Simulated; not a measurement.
# Changing one interface of TiC/SiC/NbC, part 4 of 7

What does a monolayer at the interface do to tunnelling in TiC/SiC/NbC? The lower electrode is TiC rock salt(111), the upper one NbC rock salt(111); the barrier is SiC wurtzite(0001) (whole bilayers). In the first transport cell, after relaxation, the nearest pair of electrode and barrier is Ti–C at 2.09 Å, along the normal, at the lower face and C–Si at 1.87 Å, along the normal, at the upper one. Added layers are forced onto the same net, whatever their own spacing. All share a net of side 3.076 Å, which strains the lower electrode by +0.5 %, the upper one by -3.3 % and the barrier by -0.4 %, against typed lattice constants near PBE's. The first steps treat the bulk electrodes alone.

PBE DFT, plane waves, PAW files (the session's first sound run).

So far, transmission at the Fermi level (a spin, zone mean): step 5 (T(E) of the junction, inserted clean, atomic planes in the barrier 8) 2.5e-4; step 6 (conductance on a fine mesh, inserted clean, atomic planes in the barrier 8) 2.6e-4.

## Step 7: Relaxing the interfaces, 18 atoms, inserted 2 monolayer of W at the left face

This step: PBE DFT, plane waves, PAW files.

System of this step: TiC/2 monolayer of W/SiC/NbC. The cell holds 18 atoms: 8 C, 2 Ti, 2 W, 4 Si and 2 Nb. Its edges and angles: a = 3.076 Å, b = 3.076 Å, c = 40.637 Å, α = 90.0°, β = 90.0°, γ = 120.0°. Vacuum lies along c.

The new interface needs a relaxation of its own, since bond lengths at the faces set the dipole and the overlap. A short slab in vacuum serves: only the barrier and the layers next to it are taken over, and later cells can add or drop layers in the barrier's middle. The dipole correction removes the field that unlike faces would set up across the vacuum.

input.yaml

```yaml
crystal:
  lattice:
    - [3.076, 0.0, 0.0]
    - [-1.538, 2.663894142, 0.0]
    - [0.0, 0.0, 40.637498809]
  atoms:
    - { symbol: C, position: [0.0, 0.0, 0.1968625096] }
    - { symbol: Ti, position: [0.33333333, 0.66666667, 0.2275213219] }
    - { symbol: C, position: [0.66666667, 0.33333333, 0.2581801341] }
    - { symbol: Ti, position: [0.0, 0.0, 0.2888389464] }
    - { symbol: W, position: [0.33333333, 0.66666667, 0.3564050963] }
    - { symbol: W, position: [0.66666667, 0.33333333, 0.4138102041] }
    - { symbol: C, position: [0.0, 0.0, 0.4546248775] }
    - { symbol: Si, position: [0.33333333, 0.66666667, 0.4700192253] }
    - { symbol: C, position: [0.33333333, 0.66666667, 0.5172035273] }
    - { symbol: Si, position: [0.0, 0.0, 0.5325978751] }
    - { symbol: C, position: [0.0, 0.0, 0.579782177] }
    - { symbol: Si, position: [0.33333333, 0.66666667, 0.5951765249] }
    - { symbol: C, position: [0.33333333, 0.66666667, 0.6423608268] }
    - { symbol: Si, position: [0.0, 0.0, 0.6577551747] }
    - { symbol: C, position: [0.0, 0.0, 0.705002177] }
    - { symbol: Nb, position: [0.33333333, 0.66666667, 0.7377139481] }
    - { symbol: C, position: [0.66666667, 0.33333333, 0.7704257192] }
    - { symbol: Nb, position: [0.0, 0.0, 0.8031374904] }
kpoints:
  mp_grid: { grid: [8, 8, 1] }
scf:
  occupations: { method: fermi_dirac, width: 0.1 }
  max_iter: 150
hamiltonian:
  xc: pbe
efield:
  axis: 3
  dipole_correction: true
relax:
  f_tol: 0.04
  max_steps: 60
output:
  forces: true
```

Started as:

```console
$ dft run input.yaml --threads 4 --pin off --max-ram 12288MiB --backend cpu --events-out ev --progress --plain --runs-dir out
```

Numbers of over 12 decimals in the logs are rounded to 6 here.

Log:

```text
[...]
Crystal: 18 atoms, lattice volume = 332.989 Å³
Basis set: ecut = 420 eV, 6459 PW (Γ), exchange–correlation on 48×48×576 points (8 copies of the dense FFT grid, shifted against one another)
Bands: 81, of which v1, the nominal top of the filled ones, is band 63 counted from 1 (62 counted from 0)
Symmetry: 6 space group operations
[...]
k-points: 10 of 64 (time reversal used)
[...]
SCF iter   1: F=—  HF=-39420.569995 eV  |F-HF|=—  |Δ(HF+E_count)|=         —  Δρ=9.62e-3  dr2=2.29e1  ethr=1.77e-3  p=0.098 e·Å  D=5.35e-2 V/Å  ΔV_dip=-2.17 eV  dr2_dipole=1.57e1  V_vac-E_F(+/−)=4.88/7.04 eV  ⟨swp⟩=8.0  Hψ=4050  notcnv=0  defer=2
[...]
SCF iter   6: F=-39420.430059 eV  HF=-39420.430084 eV  |F-HF|=2.49e-5  |Δ(HF+E_count)|=   2.18e-5  Δρ=5.81e-5  dr2=3.78e-5  ethr=3.17e-8  p=0.099 e·Å  D=5.39e-2 V/Å  ΔV_dip=-2.19 eV  dr2_dipole=2.88e-7  V_vac-E_F(+/−)=4.56/6.75 eV  ⟨swp⟩=4.0  Hψ=3573  notcnv=0
[...]
SCF 1 converged in 6 iterations: F = -39420.430059 eV  dr2 = 3.78e-5
[...]
relax step   1: F+E_penalty+E_count = -39420.43005947 eV  Δ(F+E_penalty+E_count) = +0.000e0 eV  max|allowed force component| = 1.895e0 eV/Å  Δτ_max = 0.0000 Å  (6 SCF iters, dr2 threshold 4.00e-5 eV, accepted)
[...]
SCF iter   1: F=—  HF=-39421.484392 eV  |F-HF|=—  |Δ(HF+E_count)|=         —  Δρ=2.00e-2  dr2=1.45e1  ethr=3.10e-3  p=0.099 e·Å  D=5.39e-2 V/Å  ΔV_dip=-2.19 eV  dr2_dipole=6.19e0  V_vac-E_F(+/−)=4.67/6.86 eV  ⟨swp⟩=5.8  Hψ=2611  notcnv=0  defer=5
[...]
SCF iter   7: F=-39421.080052 eV  HF=-39421.080085 eV  |F-HF|=3.31e-5  |Δ(HF+E_count)|=   4.56e-6  Δρ=6.98e-5  dr2=4.30e-5  ethr=7.94e-8  p=0.103 e·Å  D=5.60e-2 V/Å  ΔV_dip=-2.28 eV  dr2_dipole=2.61e-6  V_vac-E_F(+/−)=4.51/6.79 eV  ⟨swp⟩=4.0  Hψ=3307  notcnv=0
[...]
SCF 2 converged in 7 iterations: F = -39421.080052 eV  dr2 = 4.30e-5
relax step   2: F+E_penalty+E_count = -39421.08005153 eV  Δ(F+E_penalty+E_count) = -6.500e-1 eV  max|allowed force component| = 1.283e0 eV/Å  Δτ_max = 0.1941 Å  (7 SCF iters, dr2 threshold 1.00e-4 eV, accepted)
SCF iter   1: F=—  HF=-39421.559455 eV  |F-HF|=—  |Δ(HF+E_count)|=         —  Δρ=1.39e-2  dr2=2.05e1  ethr=3.10e-3  p=0.103 e·Å  D=5.60e-2 V/Å  ΔV_dip=-2.28 eV  dr2_dipole=1.74e1  V_vac-E_F(+/−)=4.61/6.89 eV  ⟨swp⟩=5.3  Hψ=2196  notcnv=0  defer=6
efield: sawtooth ramp at fractional position 0.9521 (placed anew in the vacuum of the place that an earlier solve handed on: the zero of the levels moves with the ramp), width 0.1000; the density the first Hamiltonian is built on has a dipole p = 0.103 e·Å; the dipole correction subtracts the counter field D = 5.60e-2 V/Å, which shifts the + side's vacuum level by -2.28 eV against the − side's; the planar-averaged density in the ramp window peaks in size at 1.1e-5 e/Å³
[...]
SCF iter   2: F=—  HF=-39421.419280 eV  |F-HF|=—  |Δ(HF+E_count)|=   1.40e-1  Δρ=6.86e-3  dr2=4.24e-1  ethr=3.10e-3  p=0.099 e·Å  D=5.37e-2 V/Å  ΔV_dip=-2.18 eV  dr2_dipole=5.78e-2  V_vac-E_F(+/−)=4.54/6.72 eV  ⟨swp⟩=2.0  Hψ=1104  notcnv=0  defer=15
[...]
SCF iter   7: F=-39421.370934 eV  HF=-39421.370977 eV  |F-HF|=4.29e-5  |Δ(HF+E_count)|=   1.41e-7  Δρ=6.72e-5  dr2=4.38e-5  ethr=7.94e-8  p=0.102 e·Å  D=5.53e-2 V/Å  ΔV_dip=-2.25 eV  dr2_dipole=9.49e-6  V_vac-E_F(+/−)=4.57/6.82 eV  ⟨swp⟩=3.3  Hψ=3147  notcnv=0
SCF 3 converged in 7 iterations: F = -39421.370934 eV  dr2 = 4.38e-5
relax step   3: F+E_penalty+E_count = -39421.37093433 eV  Δ(F+E_penalty+E_count) = -2.909e-1 eV  max|allowed force component| = 4.514e-1 eV/Å  Δτ_max = 0.1945 Å  (7 SCF iters, dr2 threshold 1.00e-4 eV, accepted)
[...]
relax step   4: F+E_penalty+E_count = -39421.54543423 eV  Δ(F+E_penalty+E_count) = -1.745e-1 eV  max|allowed force component| = 2.425e-1 eV/Å  Δτ_max = 0.1983 Å  (8 SCF iters, dr2 threshold 2.52e-5 eV, accepted)
[...]
relax step   5: F+E_penalty+E_count = -39421.62716203 eV  Δ(F+E_penalty+E_count) = -8.173e-2 eV  max|allowed force component| = 3.279e-1 eV/Å  Δτ_max = 0.1948 Å  (9 SCF iters, dr2 threshold 7.28e-6 eV, accepted)
[...]
relax step   6: F+E_penalty+E_count = -39421.64433823 eV  Δ(F+E_penalty+E_count) = -1.718e-2 eV  max|allowed force component| = 1.594e-1 eV/Å  Δτ_max = 0.0658 Å  (7 SCF iters, dr2 threshold 3.10e-5 eV, accepted)
[...]
relax step   7: F+E_penalty+E_count = -39421.64965525 eV  Δ(F+E_penalty+E_count) = -5.317e-3 eV  max|allowed force component| = 5.613e-2 eV/Å  Δτ_max = 0.0255 Å  (6 SCF iters, dr2 threshold 6.00e-6 eV, accepted)
SCF iter   1: F=—  HF=-39421.651143 eV  |F-HF|=—  |Δ(HF+E_count)|=         —  Δρ=1.14e-3  dr2=2.30e-2  ethr=1.03e-4  p=0.101 e·Å  D=5.51e-2 V/Å  ΔV_dip=-2.24 eV  dr2_dipole=2.80e-5  V_vac-E_F(+/−)=4.58/6.82 eV  ⟨swp⟩=2.7  Hψ=1408  notcnv=0  defer=20
[...]
SCF iter   9: F=-39421.650214 eV  HF=-39421.650214 eV  |F-HF|=2.23e-9  |Δ(HF+E_count)|=   5.64e-8  Δρ=1.21e-6  dr2=1.24e-8  ethr=7.94e-11  p=0.101 e·Å  D=5.51e-2 V/Å  ΔV_dip=-2.24 eV  dr2_dipole=1.61e-9  V_vac-E_F(+/−)=4.58/6.82 eV  ⟨swp⟩=4.7  Hψ=2436  notcnv=0
SCF 8 converged in 9 iterations: F = -39421.650214 eV  dr2 = 1.24e-8
relax step   8: F+E_penalty+E_count = -39421.65021399 eV  Δ(F+E_penalty+E_count) = -5.587e-4 eV  max|allowed force component| = 1.151e-2 eV/Å  Δτ_max = 0.0152 Å  (9 SCF iters, accepted)
SCF converged after 9 iterations
Free energy (F): -39421.650214 eV
[...]
Internal energy: -39421.353640 eV  (E = F + TS)
E sigma→0 (E₀):  -39421.501927 eV
Entropy (-TS):   -0.296574 eV (-16.476 meV/atom)
Fermi energy:    6.718865 eV
Dipole field:    D = 0.055055 V/Å  (p = 0.101313 e·Å, saw-weighted, corrected)
Work function:   Φ+ = 4.5833 eV   Φ− = 6.8207 eV
[...]
--- Forces (eV/Å), atoms counted from 1 ---
  atom   1  C      0.00000000     0.00000000    -0.00087987
  atom   2  Ti     0.00000000     0.00000000    -0.00068078
  atom   3  C      0.00000000     0.00000000     0.00044510
  atom   4  Ti     0.00000000     0.00000000    -0.00053403
  atom   5  W      0.00000000     0.00000000    -0.00218779
  atom   6  W     -0.00000000     0.00000000    -0.00090310
  atom   7  C      0.00000000    -0.00000000     0.00618303
  atom   8  Si     0.00000000     0.00000000     0.00206924
  atom   9  C      0.00000000     0.00000000    -0.00865835
  atom  10  Si     0.00000000    -0.00000000     0.01151548
  atom  11  C      0.00000000    -0.00000000    -0.00700471
  atom  12  Si     0.00000000     0.00000000     0.00225050
  atom  13  C      0.00000000     0.00000000     0.00204423
  atom  14  Si     0.00000000    -0.00000000     0.00014280
  atom  15  C      0.00000000     0.00000000    -0.00382203
  atom  16  Nb     0.00000000     0.00000000     0.00050746
  atom  17  C      0.00000000    -0.00000000     0.00144021
  atom  18  Nb    -0.00000000     0.00000000    -0.00190651
  max |Σ_I F_I| component: 2.09e-5 eV/Å
--- Relaxed structure (8 steps of the walk, 8 accepted, 0 SCFs on fresh bases) ---
  F+E_penalty+E_count = -39421.65021399 eV   max|allowed force component| = 1.151e-2 eV/Å
  atoms:
    - { symbol: C, position: [2.05596856909891e-17, -5.1513434273291827e-17, 0.218231] }
    - { symbol: Ti, position: [0.333333, 0.666667, 0.243482] }
    - { symbol: C, position: [0.666667, 0.333333, 0.276807] }
    - { symbol: Ti, position: [2.0559685690990365e-17, -5.1513434273289984e-17, 0.304489] }
    - { symbol: W, position: [0.333333, 0.666667, 0.359550] }
    - { symbol: W, position: [0.666667, 0.333333, 0.409738] }
    - { symbol: C, position: [2.055968569099062e-17, -5.1513434273288794e-17, 0.449126] }
    - { symbol: Si, position: [0.333333, 0.666667, 0.465856] }
    - { symbol: C, position: [0.333333, 0.666667, 0.512056] }
    - { symbol: Si, position: [2.0559685690990612e-17, -5.151343427328881e-17, 0.528390] }
    - { symbol: C, position: [2.0559685690990602e-17, -5.151343427328883e-17, 0.574532] }
    - { symbol: Si, position: [0.333333, 0.666667, 0.591049] }
    - { symbol: C, position: [0.333333, 0.666667, 0.637232] }
    - { symbol: Si, position: [2.055968569099055e-17, -5.1513434273288985e-17, 0.653767] }
    - { symbol: C, position: [2.0559685690990307e-17, -5.151343427328946e-17, 0.699200] }
    - { symbol: Nb, position: [0.333333, 0.666667, 0.728853] }
    - { symbol: C, position: [0.666667, 0.333333, 0.763102] }
    - { symbol: Nb, position: [2.055968569099019e-17, -5.151343427328967e-17, 0.791958] }
```

Run time: 48 s. Hardware: 4 threads of Arm Neoverse V2, shared host; peak memory 1 GiB; 3.1 min of CPU time.

Relaxation path:

```csv
step,energy less that of the first step (eV),largest force component (eV/Å)
1,0.0000,1.8946
2,-0.6500,1.2827
3,-0.9409,0.4514
4,-1.1154,0.2425
5,-1.1971,0.3279
6,-1.2143,0.1594
7,-1.2196,0.0561
8,-1.2202,0.0115
```

Forces are held to the 6 operations that the run works with; a distortion that breaks them can't arise in this run.

The atoms that moved most (Å):

```csv
atom,dx,dy,dz,length
C1,0.000,0.000,0.868,0.868
C3,0.000,0.000,0.757,0.757
Ti2,0.000,0.000,0.649,0.649
Ti4,0.000,0.000,0.636,0.636
Nb18,0.000,0.000,-0.454,0.454
Nb16,0.000,0.000,-0.360,0.360
C17,0.000,0.000,-0.298,0.298
C15,0.000,0.000,-0.236,0.236
```

This step gave:

```yaml
free_energy: -39421.6502 eV
fermi_energy: 6.719 eV
```

The largest force component on a free atom ends at 0.012 eV/Å. At one or more of this run's solves the program warned of density in the dipole ramp over its bound, where dipole, forces and levels can be off.

(Part 4 of 7 ends here.)

[Logs are printed without paths, hosts, clocks, repeated set-up lines and the standing remarks that a program may print on its own settings, such as how far it seeks lower states.]

[Hosts, paths, dates, database ids (printed as entryN), source tags and the programs' standing remarks are cut or masked in the printed files.]
